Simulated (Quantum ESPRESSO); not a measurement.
## NaLaTe2 (invented, started as CuAu-ordered zincblende): deformation potentials from strained cells

Wanted: volume and shear deformation potentials of NaLaTe2 (invented, started as CuAu-ordered zincblende), with elastic constants from the same runs. The cell was relaxed beforehand at this level; its volume lies 16.8 % under that of the starting entry.

Program: Quantum ESPRESSO 7.5. Level of theory: DFT PBEsol, scalar-relativistic, plane waves, GBRV ultrasoft pseudopotentials. Results are calculated unless marked as measured.

Report form: the programs' logs are mostly left out.

## Step 1: Starting point

The structure is tetragonal, space group P-4m2 (No. 115). Conventional cell: a = 4.991 Å, b = 4.991 Å, c = 7.228 Å, α = 90.00°, β = 90.00°, γ = 90.00°. Na has 4 Te at 3.10 Å nearest. Nearest to La lie 4 Te at 3.07 Å. Te has 2 La at 3.07 Å and 2 Na at 3.10 Å nearest. Farther neighbours and most contacts between anions are not listed.

## Step 2: Ground state

The self-consistent density of the unstrained cell, on which its band runs build.

Input file scf.in:

```
 &control
    calculation='scf',
    prefix='x',
    outdir='./tmp',
    pseudo_dir='./pseudo',
    tprnfor=.true.,
    tstress=.true.,
 /
 &system
    ibrav=0,
    nat=4,
    ntyp=3,
    ecutwfc=45.0,
    ecutrho=270.0,
    occupations='fixed',
    nbnd=18,
 /
 &electrons
    conv_thr=1.0d-12,
    mixing_beta=0.7,
    electron_maxstep=100,
 /
ATOMIC_SPECIES
 Na     22.9898  Na.upf
 La    138.9055  La.upf
 Te    127.6000  Te.upf
CELL_PARAMETERS angstrom
     4.990929719    0.000000000    0.000000000
     0.000000000    4.990929719    0.000000000
     0.000000000    0.000000000    7.228454921
ATOMIC_POSITIONS crystal
 Na     0.000000000   0.000000000   0.000000000
 La     0.500000000   0.500000000   0.500000000
 Te     0.000000000   0.500000000   0.253769319
 Te     0.500000000   0.000000000   0.746230681
K_POINTS automatic
 6 6 4 0 0 0
```

On the command line:

```console
$ OMP_NUM_THREADS=1 mpirun -n 4 pw.x -nk 4 -in scf.in > scf.out
```

Run time: 47 s. Hardware: 4 MPI ranks of Arm Neoverse V2, shared host; peak memory 0.34 GiB; 3.1 min of CPU time.

Numbers from this step:

| Property | Result |
| --- | --- |
| free energy | -3408.6046 eV |
| energy per atom | -852.1511 eV |
| volume per atom | 45.01 Å³ |
| pressure | -6.67e-4 GPa |
| gap on the ground-state mesh | 2.178 eV |

At this level the gap is 2.18 eV on the k-mesh of the self-consistent run, which can miss the band edges.

## Step 3: Curvature at the band edges

Central differences along 13 directions give the curvature at each extremum. Two step lengths are used, which the caption names.

Input file bands.in:

```
 &control
  verbosity = 'high'
    calculation='bands',
    prefix='x',
    outdir='./tmp',
    pseudo_dir='./pseudo',
 /
 &system
  nbnd = 26
    ibrav=0,
    nat=4,
    ntyp=3,
    ecutwfc=45.0,
    ecutrho=270.0,
    occupations='fixed',
 /
 &electrons
  diago_full_acc = .true.
  diago_thr_init = 1.0d-9
    conv_thr=1.0d-12,
    mixing_beta=0.7,
    electron_maxstep=100,
 /
ATOMIC_SPECIES
 Na     22.9898  Na.upf
 La    138.9055  La.upf
 Te    127.6000  Te.upf
CELL_PARAMETERS angstrom
     4.990929719    0.000000000    0.000000000
     0.000000000    4.990929719    0.000000000
     0.000000000    0.000000000    7.228454921
ATOMIC_POSITIONS crystal
 Na     0.000000000   0.000000000   0.000000000
 La     0.500000000   0.500000000   0.500000000
 Te     0.000000000   0.500000000   0.253769319
 Te     0.500000000   0.000000000   0.746230681
K_POINTS crystal
 212
   0.000000000  0.000000000  0.000000000 1
   0.006354649  0.000000000  0.000000000 1
   0.000000000  0.006354649  0.000000000 1
   0.000000000  0.000000000  0.009203555 1
   0.004493415  0.004493415  0.000000000 1
   0.004493415 -0.004493415  0.000000000 1
   0.004493415  0.000000000  0.006507896 1
   0.004493415  0.000000000 -0.006507896 1
      [... 204 more points cut here ...]
```

On the command line:

```console
$ OMP_NUM_THREADS=1 mpirun -n 4 pw.x -nk 4 -in bands.in > bands.out
```

Run time: 1.7 min. Hardware: 4 MPI ranks; peak memory 0.27 GiB; 6.9 min of CPU time.

Numbers from this step:

```yaml
gap: 2.178 eV
least_direct_gap_at_the_extrema: 2.332 eV
```

Principal masses from central differences at 0.008 and 0.03 1/Å; none where several bands meet, where no mass tensor could be fitted or where the gap at the point is too small for a parabola; 0.04 and 0.08 1/Å away from Γ, extrapolated to zero step, since the plane-wave count jumps with k. Band extrema:

| band | point | k1 | k2 | k3 | valleys in the zone | degeneracy | E - E_VBM (eV) | direct gap there (eV) | m1 (m_e) | m2 (m_e) | m3 (m_e) | DOS mass of one valley (m_e) | conductivity mass (m_e) | non-parabolicity (1/eV) |
| --- | --- | --- | --- | --- | --- | --- | --- | --- | --- | --- | --- | --- | --- | --- |
| conduction | Γ | 0 | 0 | 0 | 1 | 1 | 2.178 | 2.332 | 0.531 | 0.531 | 0.724 | 0.589 | 0.583 | - |
| conduction | Γ-M 0.75 | 0.3773 | 0.3773 | 0 | 4 | 1 | 2.283 | 2.63 | 0.873 | 1.17 | 1.77 | 1.22 | 1.17 | - |
| valence | Z | 0 | 0 | -0.5 | 1 | 2 | 0 | 2.53 | - | - | - | - | - | - |
| valence | Γ-M 0.67 | 0.3332 | 0.3332 | 0 | 4 | 1 | -0.3395 | 2.642 | 2.03 | 3.31 | 4.43 | 3.1 | 2.94 | - |

The refined gap is 2.178 eV, within a few meV of the value on the ground-state mesh. Spin–orbit coupling is left out, and with these heavy atoms it can move the edges and change the masses.

## Step 4: Ground state of the strained cell: uniform, +1 %

Uniform scaling of the cell gives the volume potentials and the stiffness against it.

The cell differs from the one that the last finished run ended in (a 4.991 → 5.041 Å, b 4.991 → 5.041 Å, c 7.228 → 7.301 Å).

Input file relax.in:

```
 &control
    calculation='relax',
    prefix='x',
    outdir='./tmp',
    pseudo_dir='./pseudo',
    tprnfor=.true.,
    tstress=.true.,
    forc_conv_thr=1.5d-04,
    etot_conv_thr=1.0d-06,
    nstep=40,
 /
 &system
    ibrav=0,
    nat=4,
    ntyp=3,
    ecutwfc=45.0,
    ecutrho=270.0,
    occupations='fixed',
    nbnd=18,
 /
 &electrons
    conv_thr=1.0d-10,
    mixing_beta=0.7,
    electron_maxstep=100,
 /
 &ions
 /
ATOMIC_SPECIES
 Na     22.9898  Na.upf
 La    138.9055  La.upf
 Te    127.6000  Te.upf
CELL_PARAMETERS angstrom
     5.040839016    0.000000000    0.000000000
     0.000000000    5.040839016    0.000000000
     0.000000000    0.000000000    7.300739470
ATOMIC_POSITIONS crystal
 Na     0.000000000   0.000000000   0.000000000
 La     0.500000000   0.500000000   0.500000000
 Te     0.000000000   0.500000000   0.253769319
 Te     0.500000000   0.000000000   0.746230681
K_POINTS automatic
 4 4 4 0 0 0
```

On the command line:

```console
$ OMP_NUM_THREADS=1 mpirun -n 4 pw.x -nk 4 -in relax.in > relax.out
```

It took 2.5 min on 4 MPI ranks; peak memory 0.32 GiB; 10 min of CPU time.

The steps of the relaxation:

| step | energy less that of the first step (eV) | largest force (eV/Å) |
| --- | --- | --- |
| 1 | 0.0000 | 0.1367 |
| 2 | -0.0007 | 0.1235 |
| 3 | -0.0015 | 0.1089 |
| 4 | -0.0024 | 0.0869 |
| 5 | -0.0033 | 0.0540 |
| 6 | -0.0040 | 0.0044 |
| 7 | -0.0040 | 0.0000 |

The atoms that moved most (Å):

| atom | dx | dy | dz | length |
| --- | --- | --- | --- | --- |
| Te4 | 0.000 | 0.000 | -0.029 | 0.029 |
| Te3 | 0.000 | 0.000 | 0.029 | 0.029 |

A gap read on the k-mesh alone can miss the band edges.

## Step 5: Strained cell: uniform, +1 %

The levels at the band extrema in this cell.

Input file bands.in:

```
 &control
  verbosity = 'high'
    calculation='bands',
    prefix='x',
    outdir='./tmp',
    pseudo_dir='./pseudo',
 /
 &system
  nbnd = 24
    ibrav=0,
    nat=4,
    ntyp=3,
    ecutwfc=45.0,
    ecutrho=270.0,
    occupations='fixed',
 /
 &electrons
  diago_full_acc = .true.
  diago_thr_init = 1.0d-9
    conv_thr=1.0d-10,
    mixing_beta=0.7,
    electron_maxstep=100,
 /
 ATOMIC_SPECIES
 Na     22.9898  Na.upf
 La    138.9055  La.upf
 Te    127.6000  Te.upf
CELL_PARAMETERS angstrom
     5.040839016    0.000000000    0.000000000
     0.000000000    5.040839016    0.000000000
     0.000000000    0.000000000    7.300739470
ATOMIC_POSITIONS crystal
 Na     0.000000000   0.000000000   0.000000000
 La     0.500000000   0.500000000   0.500000000
 Te     0.000000000   0.500000000   0.257727266
 Te     0.500000000   0.000000000   0.742272734
K_POINTS crystal
 4
   0.000000000  0.000000000  0.000000000 1
  -0.377252854 -0.377252854  0.000000000 1
  -0.377252854  0.377252854  0.000000000 1
   0.000000000  0.000000000  0.500000000 1
```

On the command line:

```console
$ OMP_NUM_THREADS=1 mpirun -n 4 pw.x -nk 4 -in bands.in > bands.out
```

Elapsed: 4 s, on 4 MPI ranks; peak memory 0.27 GiB; 16 s of CPU time.

From the highest filled level of the list; bands 1 to 16 are filled. Levels at the listed points:

| k1 | k2 | k3 | band 14 (eV) | band 15 (eV) | band 16 (eV) | band 17 (eV) | band 18 (eV) | band 19 (eV) |
| --- | --- | --- | --- | --- | --- | --- | --- | --- |
| 0 | 0 | 0 | -0.8368 | -0.1334 | -0.1334 | 2.173 | 2.645 | 2.748 |
| -0.3773 | -0.3773 | 0 | -0.5979 | -0.5181 | -0.3431 | 2.289 | 2.433 | 2.713 |
| -0.3773 | 0.3773 | 0 | -0.5979 | -0.5181 | -0.3431 | 2.289 | 2.433 | 2.713 |
| 0 | 0 | 0.5 | -1.045 | 0 | 0 | 2.507 | 2.686 | 2.726 |

## Step 6: Ground state of the strained cell: uniform, -1 %

The same strain reversed: the difference of the two runs gives the linear term.

The cell differs from the one that the last finished run ended in (a 5.041 → 4.941 Å, b 5.041 → 4.941 Å, c 7.301 → 7.156 Å).

Edit relax.in of step 4 so:

```diff
@@ -32,5 +32,5 @@
 CELL_PARAMETERS angstrom
-     5.040839016    0.000000000    0.000000000
-     0.000000000    5.040839016    0.000000000
-     0.000000000    0.000000000    7.300739470
+     4.941020422    0.000000000    0.000000000
+     0.000000000    4.941020422    0.000000000
+     0.000000000    0.000000000    7.156170372
 ATOMIC_POSITIONS crystal
```

On the command line:

```console
$ OMP_NUM_THREADS=1 mpirun -n 4 pw.x -nk 4 -in relax.in > relax.out
```

Run time: 2 min. Hardware: 4 MPI ranks; peak memory 0.33 GiB; 8 min of CPU time.

The steps of the relaxation:

| step | energy less that of the first step (eV) | largest force (eV/Å) |
| --- | --- | --- |
| 1 | 0.0000 | 0.1523 |
| 2 | -0.0009 | 0.1352 |
| 3 | -0.0018 | 0.1165 |
| 4 | -0.0028 | 0.0884 |
| 5 | -0.0039 | 0.0464 |
| 6 | -0.0043 | 0.0001 |
| 7 | -0.0043 | 0.0001 |

The atoms that moved most (Å):

| atom | dx | dy | dz | length |
| --- | --- | --- | --- | --- |
| Te4 | 0.000 | 0.000 | 0.028 | 0.028 |
| Te3 | 0.000 | 0.000 | -0.028 | 0.028 |

The relaxed structure:

```xyz
4
Lattice="4.9410 0.0000 0.0000 0.0000 4.9410 0.0000 0.0000 0.0000 7.1562" Properties=species:S:1:pos:R:3 pbc="T T T"
Na    0.0000    0.0000    0.0000
La    2.4705    2.4705    3.5781
Te    0.0000    2.4705    1.7880
Te    2.4705    0.0000    5.3682
```

The relaxation ends 1.1 meV an atom lower, with a largest force of 7.0e-5 eV/Å.

## Step 7: Strained cell: uniform, -1 %

Edit bands.in of step 5 so:

```diff
@@ -28,5 +28,5 @@
 CELL_PARAMETERS angstrom
-     5.040839016    0.000000000    0.000000000
-     0.000000000    5.040839016    0.000000000
-     0.000000000    0.000000000    7.300739470
+     4.941020422    0.000000000    0.000000000
+     0.000000000    4.941020422    0.000000000
+     0.000000000    0.000000000    7.156170372
 ATOMIC_POSITIONS crystal
@@ -34,4 +34,4 @@
  La     0.500000000   0.500000000   0.500000000
- Te     0.000000000   0.500000000   0.257727266
- Te     0.500000000   0.000000000   0.742272734
+ Te     0.000000000   0.500000000   0.249847580
+ Te     0.500000000   0.000000000   0.750152420
 K_POINTS crystal
```

On the command line:

```console
$ OMP_NUM_THREADS=1 mpirun -n 4 pw.x -nk 4 -in bands.in > bands.out
```

It took 3.4 s on 4 MPI ranks; peak memory 0.26 GiB.

From the highest filled level of the list; bands 1 to 16 are filled. Levels at the listed points:

| k1 | k2 | k3 | band 14 (eV) | band 15 (eV) | band 16 (eV) | band 17 (eV) | band 18 (eV) | band 19 (eV) |
| --- | --- | --- | --- | --- | --- | --- | --- | --- |
| 0 | 0 | 0 | -0.8636 | -0.1764 | -0.1764 | 2.179 | 2.655 | 2.84 |
| -0.3773 | -0.3773 | 0 | -0.6421 | -0.5409 | -0.3484 | 2.273 | 2.423 | 2.801 |
| -0.3773 | 0.3773 | 0 | -0.6421 | -0.5409 | -0.3484 | 2.273 | 2.423 | 2.801 |
| 0 | 0 | 0.5 | -1.089 | 0 | 0 | 2.55 | 2.702 | 2.746 |

## Step 8: Ground state of the strained cell: along z, +1 %

A stretch along z gives the potentials and stresses for that axis.

The cell differs from the one that the last finished run ended in (a 4.941 → 4.991 Å, b 4.941 → 4.991 Å, c 7.156 → 7.301 Å).

Edit relax.in of step 6 so:

```diff
@@ -32,5 +32,5 @@
 CELL_PARAMETERS angstrom
-     4.941020422    0.000000000    0.000000000
-     0.000000000    4.941020422    0.000000000
-     0.000000000    0.000000000    7.156170372
+     4.990929719    0.000000000    0.000000000
+     0.000000000    4.990929719    0.000000000
+     0.000000000    0.000000000    7.300739470
 ATOMIC_POSITIONS crystal
```

On the command line:

```console
$ OMP_NUM_THREADS=1 mpirun -n 4 pw.x -nk 4 -in relax.in > relax.out
```

Run time: 2.4 min. Hardware: 4 MPI ranks; peak memory 0.34 GiB.

Step by step:

| step | energy less that of the first step (eV) | largest force (eV/Å) |
| --- | --- | --- |
| 1 | 0.0000 | 0.0524 |
| 2 | -0.0001 | 0.0470 |
| 3 | -0.0002 | 0.0410 |
| 4 | -0.0003 | 0.0321 |
| 5 | -0.0005 | 0.0188 |
| 6 | -0.0005 | 0.0001 |
| 7 | -0.0005 | 0.0001 |

The atoms that moved most (Å):

| atom | dx | dy | dz | length |
| --- | --- | --- | --- | --- |
| Te4 | 0.000 | 0.000 | -0.010 | 0.010 |
| Te3 | 0.000 | 0.000 | 0.010 | 0.010 |

Final coordinates:

```cif
data_structure
_symmetry_space_group_name_H-M 'P 1'
_symmetry_Int_Tables_number 1
_cell_length_a 4.9909
_cell_length_b 4.9909
_cell_length_c 7.3007
_cell_angle_alpha 90.000
_cell_angle_beta 90.000
_cell_angle_gamma 90.000
_cell_volume 181.86
loop_
_atom_site_label
_atom_site_type_symbol
_atom_site_fract_x
_atom_site_fract_y
_atom_site_fract_z
_atom_site_occupancy
Na1 Na 0.00000 0.00000 0.00000 1
La2 La 0.50000 0.50000 0.50000 1
Te3 Te 0.00000 0.50000 0.25520 1
Te4 Te 0.50000 0.00000 0.74480 1
```

From the first step to the last the energy fell by 0.001 eV, and the largest move was 0.010 Å (Te3 and 1 other atom alike).

## Step 9: Strained cell: along z, +1 %

Edit bands.in of step 7 so:

```diff
@@ -28,5 +28,5 @@
 CELL_PARAMETERS angstrom
-     4.941020422    0.000000000    0.000000000
-     0.000000000    4.941020422    0.000000000
-     0.000000000    0.000000000    7.156170372
+     4.990929719    0.000000000    0.000000000
+     0.000000000    4.990929719    0.000000000
+     0.000000000    0.000000000    7.300739470
 ATOMIC_POSITIONS crystal
@@ -34,4 +34,4 @@
  La     0.500000000   0.500000000   0.500000000
- Te     0.000000000   0.500000000   0.249847580
- Te     0.500000000   0.000000000   0.750152420
+ Te     0.000000000   0.500000000   0.255202349
+ Te     0.500000000   0.000000000   0.744797651
 K_POINTS crystal
```

On the command line:

```console
$ OMP_NUM_THREADS=1 mpirun -n 4 pw.x -nk 4 -in bands.in > bands.out
```

The job ended after 3.8 s (4 MPI ranks; peak memory 0.27 GiB).

From the highest filled level of the list; bands 1 to 16 are filled. Levels at the listed points:

| k1 | k2 | k3 | band 14 (eV) | band 15 (eV) | band 16 (eV) | band 17 (eV) | band 18 (eV) | band 19 (eV) |
| --- | --- | --- | --- | --- | --- | --- | --- | --- |
| 0 | 0 | 0 | -0.8656 | -0.1427 | -0.1427 | 2.161 | 2.645 | 2.774 |
| -0.3773 | -0.3773 | 0 | -0.6037 | -0.5523 | -0.3661 | 2.282 | 2.423 | 2.74 |
| -0.3773 | 0.3773 | 0 | -0.6037 | -0.5523 | -0.3661 | 2.282 | 2.423 | 2.74 |
| 0 | 0 | 0.5 | -1.058 | 0 | 0 | 2.51 | 2.698 | 2.705 |

## Step 10: Ground state of the strained cell: along z, -1 %

The opposite sign, so that central differences cancel the even orders.

The cell differs from the one that the last finished run ended in (c 7.301 → 7.156 Å).

Edit relax.in of step 8 so:

```diff
@@ -34,3 +34,3 @@
      0.000000000    4.990929719    0.000000000
-     0.000000000    0.000000000    7.300739470
+     0.000000000    0.000000000    7.156170372
 ATOMIC_POSITIONS crystal
```

On the command line:

```console
$ OMP_NUM_THREADS=1 mpirun -n 4 pw.x -nk 4 -in relax.in > relax.out
```

Wall time 2.4 min (4 MPI ranks); peak memory 0.33 GiB; 9.6 min of CPU time.

(Part 1 of 2 ends here.)

[Launcher and loader lines and one remark on files are left out of these logs.]

[Logs are printed without paths, hosts, clocks, repeated set-up lines and the standing remarks that a program may print on its own settings, such as how far it seeks lower states.]

[Hosts, paths, dates, database ids (printed as entryN), source tags and the programs' standing remarks are cut or masked in the printed files.]
